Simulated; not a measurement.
# Fe wire along [100], 3 atoms a period: bands by functional and under strain

What gap, if any, does the Fe wire along [100], 3 atoms a period have, and how does it change with the functional and under strain?

Calculated with an electronic-structure code; DFT PBE, plane waves, PAW; relaxation of a wire's period, in the first sound run; inputs show where later runs differ.

### 1. Starting point

The cell holds 3 atoms: 3 Fe. Its edges and angles: a = 9.630 Å, b = 8.215 Å, c = 2.830 Å, α = 90.0°, β = 90.0°, γ = 90.0°. Vacuum lies along a and b. The structure's axis is c.

### 2. The relaxed wire

Band widths follow the bond lengths, so the wire is relaxed first. The atoms and the third cell vector are free; the box across stays fixed as vacuum. Moments are seeded so that a magnetic state can form if it lies lower. A Fermi-Dirac smearing is set since the result may be a metal. The pressure printed is a third of the stress's trace over the whole box, vacuum included; only the stress along the axis is relaxed.

Contents of input.yaml:

```yaml
crystal:
  lattice:
    - [9.63, 0.0, 0.0]
    - [0.0, 8.215, 0.0]
    - [0.0, 0.0, 2.83]
  atoms:
    - { symbol: Fe, position: [0.5, 0.413877054, 0.0], spin: 2.4 }
    - { symbol: Fe, position: [0.353063344, 0.586122946, 0.5], spin: 2.4 }
    - { symbol: Fe, position: [0.646936656, 0.586122946, 0.5], spin: 2.4 }
magnetization:
  spin_polarized: true
kpoints:
  mp_grid: { grid: [1, 1, 29] }
scf:
  occupations: { method: fermi_dirac, width: 0.05 }
hamiltonian:
  xc: pbe
relax:
  cell: { fix: [a, b, alpha, beta, gamma] }
  max_steps: 60
```

On the command line:

```sh
> dft run input.yaml --threads 8 --pin off --max-ram 16384MiB --backend cpu --events-out ev --progress --plain --runs-dir out
```

Numbers of over 12 decimals in the logs are rounded to 6 here.

Log:

```text
Engine: dft, aarch64-unknown-linux-gnu
Pseudopotentials: kind: paw
Pseudopotential: Fe, paw, valence charge 16, recommended cutoff 420 eV (normal), Fe.paw
Functional definition: PBE
  parameter kappa = 0.804
  parameter beta = 0.066725
  exchange = pbe_x(kappa = kappa, mu = beta*pi^2/3)
  correlation = pbe_c(beta = beta)
Crystal: 3 atoms, lattice volume = 223.883 Å³
Basis set: ecut = 420 eV, 4411 PW (Γ), exchange–correlation on 144×120×40 points (8 copies of the dense FFT grid, shifted against one another)
Bands: 34, of which v1, the nominal top of the filled ones, is band 24 counted from 1 (23 counted from 0)
Symmetry: 4 space group operations
Space group: Pmm2 (ITA 25), of the structure as read, at distance tolerance 6.1e-5 Å
Magnetic group: BNS 25.57 (UNI 155), of the structure as read, at distance tolerance 6.1e-5 Å
k-points: 15 of 29
Non-local potential: Fe, projectors of the file, l = 0: 3, l = 1: 2, l = 2: 3, l = 3: 1
PAW form: soft (Blöchl's): semilocal exchange-correlation on the pseudo side does not see the compensation charge
PAW one-centre angular grid: Fe, 590 points (default); XC on 64 Gauss nodes
Initial density: superposition of atomic densities (neutral atoms: chi_scale 0, normalization atom)
Starting moments: Σ|m| = 7.2 μB on 3 of 3 sites
Initial wavefunctions: pseudopotential atomic-orbital guess
Functional: x = pbe(κ = 0.804, μ = 0.219515), c = pbe(β = 0.066725)
SCF iter   1: F=—  HF=-13432.890742 eV  |F-HF|=—  |Δ(HF+E_count)|=         —  Δρ=3.97e-2 (↑3.97e-2 ↓2.63e-2)  dr2=8.16e0  dr2_m=1.76e0  M=8.486 μB ∫|m|=8.557 μB  β_m=0.30  ethr=3.10e-3  ⟨swp⟩=8.1  Hψ=4709  notcnv=0
Mixer restart at iter 1: flushing history
preconditioner: auto → LDOS  [metal: Δε(μ)=0.016 eV  Ē_g=4.160 eV  σ=0.050 eV  W_gap=0.08  n_scr=30 (ndim 8)  ℏωp=12.2 eV  f_vac=0.610  D(μ)=10.48/eV (n_scr^D=92)]
spin=Collinear: LDOS preconditioning applied to the charge; magnetization (m = ρ↑ − ρ↓) channel mixes plain (no charge-response kernel on spin).
SCF iter   2: F=—  HF=-13433.195163 eV  |F-HF|=—  |Δ(HF+E_count)|=   3.04e-1  Δρ=2.95e-2 (↑2.95e-2 ↓2.36e-2)  dr2=2.30e0  dr2_m=1.31e0  M=8.930 μB ∫|m|=9.030 μB  β_m=0.55  ethr=3.10e-3  ⟨swp⟩=2.7  Hψ=1952  notcnv=0  defer=28
SCF iter   3: F=—  HF=-13434.903036 eV  |F-HF|=—  |Δ(HF+E_count)|=    1.71e0  Δρ=1.20e-2 (↑8.57e-3 ↓1.20e-2)  dr2=4.91e-2  dr2_m=2.04e-1  M=9.578 μB ∫|m|=9.793 μB  β_m=0.72  ethr=3.10e-3  ⟨swp⟩=3.1  Hψ=1870  notcnv=0  defer=28
SCF iter   4: F=—  HF=-13435.131947 eV  |F-HF|=—  |Δ(HF+E_count)|=         —  Δρ=4.88e-3 (↑4.88e-3 ↓2.72e-3)  dr2=3.91e-2  dr2_m=1.67e-2  M=9.753 μB ∫|m|=10.061 μB  β_m=0.72  ethr=1.02e-4  ⟨swp⟩=3.2  Hψ=2236  notcnv=0  defer=29
SCF iter   5: F=—  HF=-13435.139707 eV  |F-HF|=—  |Δ(HF+E_count)|=   7.76e-3  Δρ=2.12e-3 (↑1.81e-3 ↓2.12e-3)  dr2=2.15e-2  dr2_m=1.01e-3  M=9.780 μB ∫|m|=10.119 μB  β_m=0.65  ethr=8.16e-5  ⟨swp⟩=2.4  Hψ=1976  notcnv=0  defer=31
SCF iter   6: F=—  HF=-13435.140965 eV  |F-HF|=—  |Δ(HF+E_count)|=   1.26e-3  Δρ=8.19e-4 (↑4.47e-4 ↓8.19e-4)  dr2=7.01e-4  dr2_m=4.78e-4  M=9.786 μB ∫|m|=10.126 μB  β_m=0.80  ethr=4.48e-5  ⟨swp⟩=2.0  Hψ=1663  notcnv=0  defer=31
SCF iter   7: F=—  HF=-13435.142865 eV  |F-HF|=—  |Δ(HF+E_count)|=   1.90e-3  Δρ=4.79e-4 (↑1.15e-4 ↓4.79e-4)  dr2=3.33e-4  dr2_m=1.26e-4  M=9.798 μB ∫|m|=10.145 μB  β_m=0.89  ethr=1.46e-6  ⟨swp⟩=2.1  Hψ=1961  notcnv=0  defer=31
SCF iter   8: F=—  HF=-13435.143232 eV  |F-HF|=—  |Δ(HF+E_count)|=   3.67e-4  Δρ=2.27e-4 (↑1.68e-4 ↓2.27e-4)  dr2=1.54e-4  dr2_m=2.09e-5  M=9.803 μB ∫|m|=10.152 μB  β_m=0.90  ethr=6.93e-7  ⟨swp⟩=2.2  Hψ=1878  notcnv=0  defer=31
SCF iter   9: F=—  HF=-13435.143262 eV  |F-HF|=—  |Δ(HF+E_count)|=   3.02e-5  Δρ=9.81e-5 (↑8.33e-5 ↓9.81e-5)  dr2=2.74e-5  dr2_m=7.02e-6  M=9.805 μB ∫|m|=10.155 μB  β_m=0.80  ethr=3.21e-7  ⟨swp⟩=2.0  Hψ=1845  notcnv=0  defer=31
SCF iter  10: F=—  HF=-13435.143271 eV  |F-HF|=—  |Δ(HF+E_count)|=   9.57e-6  Δρ=4.00e-5 (↑3.22e-5 ↓4.00e-5)  dr2=2.97e-6  dr2_m=1.54e-6  M=9.805 μB ∫|m|=10.155 μB  β_m=0.90  ethr=5.71e-8  ⟨swp⟩=2.0  Hψ=1624  notcnv=0  defer=30
SCF iter  11: F=—  HF=-13435.143274 eV  |F-HF|=—  |Δ(HF+E_count)|=   2.09e-6  Δρ=1.25e-5 (↑7.74e-6 ↓1.25e-5)  dr2=3.34e-7  dr2_m=1.01e-7  M=9.805 μB ∫|m|=10.155 μB  β_m=0.95  ethr=6.20e-9  ⟨swp⟩=2.2  Hψ=1717  notcnv=0  defer=30
SCF iter  12: F=—  HF=-13435.143274 eV  |F-HF|=—  |Δ(HF+E_count)|=   2.52e-7  Δρ=6.14e-6 (↑2.41e-6 ↓6.14e-6)  dr2=8.46e-8  dr2_m=2.25e-8  M=9.805 μB ∫|m|=10.154 μB  β_m=0.98  ethr=6.95e-10  ⟨swp⟩=2.0  Hψ=1663  notcnv=0  defer=30
SCF iter  13: F=-13435.143274 eV  HF=-13435.143274 eV  |F-HF|=2.99e-8  |Δ(HF+E_count)|=   5.65e-8  Δρ=3.68e-6 (↑1.42e-6 ↓3.68e-6)  dr2=5.26e-8  dr2_m=8.35e-9  M=9.805 μB ∫|m|=10.154 μB  ethr=1.76e-10  ⟨swp⟩=1.6  Hψ=3296  notcnv=0
SCF 1 converged in 13 iterations: F = -13435.143274 eV  dr2 = 5.26e-8
  greatest PAW one-centre occupation: 1.004 electrons in one spin orbital (limit 2), on the Fe atom at site 1 (counted from 0), in its partial waves of l = 1
relax step   1: F+E_penalty+E_count = -13435.14327386 eV  Δ(F+E_penalty+E_count) = +0.000e0 eV  max|allowed force component| = 1.551e0 eV/Å  Δτ_max = 0.0000 Å  P = -2.425 GPa  Ω = 223.883 Å³  fix = [a, b, alpha, beta, gamma]  reactions: a -3.047, b -0.951 GPa  (13 SCF iters, dr2 threshold 1.00e-7 eV, accepted)
Crystal: 3 atoms, lattice volume = 218.137 Å³
Basis set: ecut = 420 eV, 4275 PW (Γ), exchange–correlation on 144×120×40 points (8 copies of the dense FFT grid, shifted against one another)
Initial density: handed on by an earlier stage of this run
Starting moments: Σ|m| = 7.2 μB on 3 of 3 sites; this step starts from the density that it was given
Initial wavefunctions: those handed on with the density
iter 1 solved again at ethr=8.56e-4 eV; its pass at ethr=3.10e-3 eV (dr2=4.11e-1 eV) is discarded
SCF iter   1: F=—  HF=-13435.318098 eV  |F-HF|=—  |Δ(HF+E_count)|=         —  Δρ=2.05e-2 (↑1.65e-2 ↓2.05e-2)  dr2=4.17e-1  dr2_m=6.05e-1  M=9.632 μB ∫|m|=9.934 μB  β_m=0.30  ethr=8.56e-4  ⟨swp⟩=1.1  Hψ=5485  notcnv=0
preconditioner: auto → LDOS  [metal: Δε(μ)=0.015 eV  Ē_g=4.703 eV  σ=0.050 eV  W_gap=0.07  n_scr=30 (ndim 8)  ℏωp=12.3 eV  f_vac=0.654  D(μ)=3.12/eV (n_scr^D=16)]
spin=Collinear: LDOS preconditioning applied to the charge; magnetization (m = ρ↑ − ρ↓) channel mixes plain (no charge-response kernel on spin).
SCF iter   2: F=—  HF=-13435.457379 eV  |F-HF|=—  |Δ(HF+E_count)|=   1.39e-1  Δρ=1.48e-2 (↑1.11e-2 ↓1.48e-2)  dr2=8.25e-2  dr2_m=3.07e-1  M=9.641 μB ∫|m|=9.939 μB  β_m=0.54  ethr=8.56e-4  ⟨swp⟩=2.4  Hψ=1609  notcnv=0
[...]
relax step   5: F+E_penalty+E_count = -13435.85539039 eV  Δ(F+E_penalty+E_count) = -4.838e-2 eV  max|allowed force component| = 1.481e-1 eV/Å  Δτ_max = 0.0518 Å  P = -0.044 GPa  Ω = 207.520 Å³  energy of the carried Pulay correction = +1.562e-3 eV  fix = [a, b, alpha, beta, gamma]  reactions: a +0.333, b +0.147 GPa  (9 SCF iters, dr2 threshold 3.00e-7 eV, accepted)
[...]
relax step   6: F+E_penalty+E_count = -13435.86629432 eV  Δ(F+E_penalty+E_count) = -1.090e-2 eV  max|allowed force component| = 1.275e-1 eV/Å  Δτ_max = 0.0139 Å  P = +0.150 GPa  Ω = 203.858 Å³  energy of the carried Pulay correction = +1.928e-3 eV  fix = [a, b, alpha, beta, gamma]  reactions: a +0.301, b +0.224 GPa  (8 SCF iters, dr2 threshold 3.00e-7 eV, accepted)
[...]
relax step   7: F+E_penalty+E_count = -13435.86866136 eV  Δ(F+E_penalty+E_count) = -2.367e-3 eV  max|allowed force component| = 1.216e-2 eV/Å  Δτ_max = 0.0109 Å  P = +0.062 GPa  Ω = 202.430 Å³  energy of the carried Pulay correction = +2.072e-3 eV  fix = [a, b, alpha, beta, gamma]  reactions: a +0.070, b +0.125 GPa  (7 SCF iters, dr2 threshold 3.00e-7 eV, accepted)
[...]
relax step   8: F+E_penalty+E_count = -13435.86870981 eV  Δ(F+E_penalty+E_count) = -4.845e-5 eV  max|allowed force component| = 1.619e-3 eV/Å  Δτ_max = 0.0025 Å  P = +0.061 GPa  Ω = 202.237 Å³  energy of the carried Pulay correction = +2.092e-3 eV  fix = [a, b, alpha, beta, gamma]  reactions: a +0.077, b +0.110 GPa  (7 SCF iters, dr2 threshold 9.24e-9 eV, accepted)
Basis set: ecut = 420 eV, 3963 PW (Γ), exchange–correlation on 144×120×36 points (8 copies of the dense FFT grid, shifted against one another)
Initial wavefunctions: pseudopotential atomic-orbital guess (no wavefunctions were taken with the density)
iter 1 solved again at ethr=4.46e-6 eV; its pass at ethr=3.10e-3 eV (dr2=2.14e-3 eV) is discarded
SCF iter   1: F=—  HF=-13435.865996 eV  |F-HF|=—  |Δ(HF+E_count)|=         —  Δρ=1.11e-4 (↑9.36e-5 ↓1.11e-4)  dr2=5.30e-5  dr2_m=1.35e-6  M=9.391 μB ∫|m|=9.657 μB  β_m=0.65  ethr=4.46e-6  ⟨swp⟩=2.9  Hψ=6984  notcnv=0
preconditioner: auto → LDOS  [metal: Δε(μ)=0.096 eV  Ē_g=4.839 eV  σ=0.050 eV  W_gap=0.42  n_scr=10 (ndim 8)  ℏωp=12.8 eV  f_vac=0.654  D(μ)=3.53/eV (n_scr^D=20)]
spin=Collinear: LDOS preconditioning applied to the charge; magnetization (m = ρ↑ − ρ↓) channel mixes plain (no charge-response kernel on spin).
SCF iter   2: F=—  HF=-13435.866108 eV  |F-HF|=—  |Δ(HF+E_count)|=   1.12e-4  Δρ=8.07e-5 (↑8.07e-5 ↓4.27e-5)  dr2=2.58e-5  dr2_m=9.88e-7  M=9.390 μB ∫|m|=9.656 μB  β_m=0.60  ethr=1.11e-7  ⟨swp⟩=2.1  Hψ=1473  notcnv=0
SCF iter   3: F=—  HF=-13435.866105 eV  |F-HF|=—  |Δ(HF+E_count)|=   3.76e-6  Δρ=2.48e-5 (↑1.65e-5 ↓2.48e-5)  dr2=1.49e-6  dr2_m=2.34e-7  M=9.389 μB ∫|m|=9.655 μB  β_m=0.61  ethr=5.38e-8  ⟨swp⟩=2.2  Hψ=1278  notcnv=0
SCF iter   4: F=—  HF=-13435.866107 eV  |F-HF|=—  |Δ(HF+E_count)|=   2.26e-6  Δρ=2.03e-5 (↑2.03e-5 ↓7.83e-6)  dr2=8.63e-7  dr2_m=1.86e-7  M=9.389 μB ∫|m|=9.655 μB  β_m=0.62  ethr=3.10e-9  ⟨swp⟩=2.0  Hψ=1619  notcnv=0
SCF iter   5: F=—  HF=-13435.866107 eV  |F-HF|=—  |Δ(HF+E_count)|=   3.95e-7  Δρ=3.97e-6 (↑2.12e-6 ↓3.97e-6)  dr2=6.17e-8  dr2_m=6.15e-9  M=9.389 μB ∫|m|=9.655 μB  β_m=0.60  ethr=1.80e-9  ⟨swp⟩=2.0  Hψ=1497  notcnv=0
SCF iter   6: F=—  HF=-13435.866107 eV  |F-HF|=—  |Δ(HF+E_count)|=   3.46e-8  Δρ=2.39e-6 (↑2.39e-6 ↓1.40e-6)  dr2=6.45e-9  dr2_m=5.01e-9  M=9.389 μB ∫|m|=9.655 μB  β_m=0.74  ethr=1.29e-10  ⟨swp⟩=2.4  Hψ=1662  notcnv=0
SCF iter   7: F=—  HF=-13435.866107 eV  |F-HF|=—  |Δ(HF+E_count)|=   1.52e-8  Δρ=9.53e-7 (↑5.16e-7 ↓9.53e-7)  dr2=2.28e-9  dr2_m=4.59e-10  M=9.389 μB ∫|m|=9.655 μB  β_m=0.72  ethr=1.34e-11  ⟨swp⟩=2.0  Hψ=1590  notcnv=0
SCF iter   8: F=—  HF=-13435.866107 eV  |F-HF|=—  |Δ(HF+E_count)|=   2.48e-9  Δρ=2.10e-7 (↑9.68e-8 ↓2.10e-7)  dr2=1.68e-10  dr2_m=2.34e-11  M=9.389 μB ∫|m|=9.655 μB  β_m=0.73  ethr=4.75e-12  ⟨swp⟩=2.2  Hψ=1411  notcnv=0
SCF iter   9: F=—  HF=-13435.866107 eV  |F-HF|=—  |Δ(HF+E_count)|=  1.82e-10  Δρ=1.18e-7 (↑1.18e-7 ↓1.16e-7)  dr2=4.21e-11  dr2_m=1.34e-11  M=9.389 μB ∫|m|=9.655 μB  β_m=0.78  ethr=1.00e-12  ⟨swp⟩=2.0  Hψ=1301  notcnv=0
SCF iter  10: F=-13435.866107 eV  HF=-13435.866107 eV  |F-HF|=5.46e-12  |Δ(HF+E_count)|=  4.18e-11  Δρ=7.03e-8 (↑3.66e-8 ↓7.03e-8)  dr2=8.06e-12  dr2_m=3.63e-12  M=9.389 μB ∫|m|=9.655 μB  ethr=1.00e-12  ⟨swp⟩=6.0  Hψ=4059  notcnv=0
SCF 9 converged in 10 iterations: F = -13435.866107 eV  dr2 = 8.06e-12
relax step   9: F+E_penalty+E_count = -13435.86610737 eV  Δ(F+E_penalty+E_count) = +2.602e-3 eV  max|allowed force component| = 2.306e-3 eV/Å  Δτ_max = 0.0000 Å  P = +0.067 GPa  Ω = 202.237 Å³  fix = [a, b, alpha, beta, gamma]  reactions: a +0.084, b +0.116 GPa  stress off target by 2.05e-3 GPa on what of the cell is left free  SCF on the basis re-selected at this cell (its energy is not comparable with the rows above)  (10 SCF iters)
basis re-selected at this cell: Δ(F+E_penalty+E_count) = +2.602e-3 eV, ΔP = +0.006 GPa vs the last step (what re-selecting the basis moved, of the pressure what is left beyond the Pulay correction that the steps carried, after the strain that the cell walked since its last selection, with what the two solves' SCF thresholds leave and, on support functions, any second-order correction that the steps lacked; it is no measure of the basis error at this ecutwfc). The dense FFT grid was sized anew with the basis: this SCF ran on 72×60×18 points, the steps before it on 72×60×20, so part of this shift can come from that change (see relax.cell in the input reference). [rest of the remark cut]
SCF converged after 10 iterations
Magnetization: 9.3893 μB (28.6946 up, 19.3054 down)
Absolute magnetization: 9.6565 μB (∫|ρ↑−ρ↓|, with the PAW one-centre terms)
Spin contamination: 0.1140 ħ² per cell (⟨S²⟩ above its minimum at these occupations)
Per-site moments (μB) at R_I (Å): [(2.821830, 0.982892), (2.813428, 0.937557), (2.813428, 0.937557)]
Free energy (F): -13435.866107 eV
Harris-Foulkes:  -13435.866107 eV  (|F-HF|=5.46e-12)
Internal energy: -13435.836537 eV  (E = F + TS)
E sigma→0 (E₀):  -13435.851322 eV
Entropy (-TS):   -0.029570 eV (-9.857 meV/atom)
Fermi energy:    0.085686 eV
--- Per-component energies (eV) ---
  E_band       = -1523.844632
  E_kinetic    = 1043.726711
  E_local      = -21917.800635  (includes V_loc(G=0)·N_el)
  E_nonlocal   = 676.373944
  E_hartree    = 10019.052515
  E_xc         = -344.626347
  E_vxc        = -442.947001  (∫ρ·V_xc dr)
  E_paw        = -4113.397734  (= ΣΔE_a)
  E_vpaw       = -921.304977  (= ΣTr[D̂ρ^β])
  E_aug_tail   = 0.002508  (compensation charges beyond the density's cutoff)
  E_ewald      = 1200.832501
  E_smearing   = -0.029570  (= −TS)
  E_closure    = -0.000000  (closes the sum)
  Σ components = -13435.866107   (vs F -13435.866107, Δ=0.00e0)
--- Forces (eV/Å), atoms counted from 1 ---
  atom   1  Fe     0.00000000    -0.00073146     0.00000000
  atom   2  Fe    -0.00230627     0.00036059     0.00000000
  atom   3  Fe     0.00230627     0.00036059     0.00000000
  max |Σ_I F_I| component: 1.03e-5 eV/Å
--- Stress (GPa, compression-positive) ---
        0.083542       0.000000       0.000000
        0.000000       0.115768       0.000000
        0.000000       0.000000       0.002047
  P = ⅓ Tr σ = 0.0671 GPa (0.671 kbar)
--- Relaxed structure (8 steps of the walk, 7 accepted, 1 SCFs on fresh bases) ---
  F+E_penalty+E_count = -13435.86610737 eV   max|allowed force component| = 2.306e-3 eV/Å   (the final SCF, on the basis selected at the relaxed cell)
  cell:  # Å, volume = 202.2372 Å³
    - [9.63, 0.0, 0.0]
    - [0.0, 8.215, 0.0]
    - [0.0, 0.0, 2.556390]
  atoms:
    - { symbol: Fe, position: [0.5, 0.394075, 0.0] }
    - { symbol: Fe, position: [0.381990, 0.596024, 0.5] }
    - { symbol: Fe, position: [0.618010, 0.596024, 0.5] }
```

The job ended after 32 s (8 threads of Arm Neoverse V2, shared host; peak memory 0.73 GiB; 4 min of CPU time).

Step by step:

```tsv
step	energy less that of the first step (eV)	largest force component (eV/Å)	pressure (GPa)	volume (Å³)
1	0.0000	1.5509	-2.42	223.88
2	-0.5494	0.8651	-1.17	218.14
3	-0.5159	1.8948	0.74	213.22
4	-0.6637	0.3819	-0.56	212.90
5	-0.7121	0.1481	-0.04	207.52
6	-0.7230	0.1275	0.15	203.86
7	-0.7254	0.0122	0.06	202.43
8	-0.7254	0.0016	0.06	202.24
9*	-0.7228	0.0023	0.07	202.24
```

Relaxation steps marked * repeat the geometry before them on a plane-wave basis chosen anew for their cell, so energy and pressure can jump there. Relaxation step 3 was tried and not accepted.

Forces are held to the 4 operations that the run works with; a distortion that breaks them can't arise in this run.

```tsv
cell as run	before	after	change
c (Å)	2.830	2.556	-9.7 %
```

The atoms that moved most (Å, along periodic axes as changes of fractional coordinates times the final cell, across vacuum about the mean position):

```tsv
atom	dx	dy	dz	length
Fe2	0.279	0.081	0.000	0.290
Fe3	-0.279	0.081	0.000	0.290
Fe1	0.000	-0.163	0.000	0.163
```

The relaxed structure:

```cif
data_structure
_symmetry_space_group_name_H-M 'P 1'
_symmetry_Int_Tables_number 1
_cell_length_a 9.6300
_cell_length_b 8.2150
_cell_length_c 2.5564
_cell_angle_alpha 90.000
_cell_angle_beta 90.000
_cell_angle_gamma 90.000
_cell_volume 202.24
loop_
_atom_site_label
_atom_site_type_symbol
_atom_site_fract_x
_atom_site_fract_y
_atom_site_fract_z
_atom_site_occupancy
Fe1 Fe 0.50000 0.39407 0.00000 1
Fe2 Fe 0.38199 0.59602 0.50000 1
Fe3 Fe 0.61801 0.59602 0.50000 1
```

Numbers from this step:

```yaml
energy_at_zero_smearing: -13435.8513 eV
total_moment: 9.389 μB
absolute_moment: 9.656 μB
cell_length_along_the_wire: 2.556 Å
```

Site moment by atom:

```tsv
atom	site moment (μB)
Fe1	2.82
Fe2	2.81
Fe3	2.81
```

The cell's length comes to 2.556 Å with an absolute moment of 9.66 μB a cell.

(Part 1 of 3 ends here.)

[Logs are printed without paths, hosts, clocks, repeated set-up lines and the standing remarks that a program may print on its own settings, such as how far it seeks lower states.]

[Hosts, paths, dates, database ids (printed as entryN), source tags and the programs' standing remarks are cut or masked in the printed files.]
